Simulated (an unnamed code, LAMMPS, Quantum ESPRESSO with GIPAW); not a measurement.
# Hf3Si8O22: predicting 177Hf parameters site by site

The model is an amorphous hafnium silicate of 33 atoms, Hf3Si8O22, relaxed by DFT.

```csv
atom,surroundings,further,mean bond (Å),bridge angle (°)
Hf1,Hf[6],"next 1 Hf, 6 Si (an anion bridges three) (a shared edge)",2.155,128
Hf2,Hf[6],"next 2 Hf, 6 Si (an anion bridges three) (a shared edge)",2.209,160
Hf3,Hf[5],"next 1 Hf, 5 Si (an anion bridges three)",2.045,139
```

Estimate the calculated NMR parameters of the sites listed (PBE; shieldings by GIPAW, field gradients by a separate PAW run).

σ_iso holds no macroscopic shape term. C_Q is for 177Hf.

```csv
atom,σ_iso (ppm),span (ppm),C_Q (MHz),η_Q
Hf1,4728,810,2556.4,0.91
Hf2,4997,292,950.7,0.31
Hf3,4749,632,3213.4,0.70
```

The shares of structural units belong to this one small cell, cooled at 100 K/ps, and are not those of a real glass. The swapped cations sit on sites inherited from the quenched model, so the network has not adjusted to them beyond a local relaxation. Spin-orbit coupling is missing, which matters for the heavy atoms and their light neighbours. The k mesh (2×2×2, shifted) is coarse and was not converged for this cell.

Measured cost of this study's runs, whether or not they are used above (PBE, Hf3Si8O22, 33 atoms, k-mesh 2×2×2), on shared hosts:

| program | run | cutoff | hardware | wall time |
| --- | --- | --- | --- | --- |
| unnamed code | SCF and fields at the nuclei | 420 eV | 4 threads of Arm Neoverse V1 | 26 s |

Each time is that of one step. Some steps read the files of earlier runs, which need not all be listed here.

[Logs are printed without paths, hosts, clocks, repeated set-up lines and the standing remarks that a program may print on its own settings, such as how far it seeks lower states.]

[Hosts, paths, dates, database ids (printed as entryN), source tags and the programs' standing remarks are cut or masked in the printed files.]

[Where a shifted k mesh is named, it is that of the shielding runs; field gradients and relaxations by the unnamed code can have run on the unshifted mesh.]

[This study's Quantum ESPRESSO runs used a patched development version (8.0dev).]
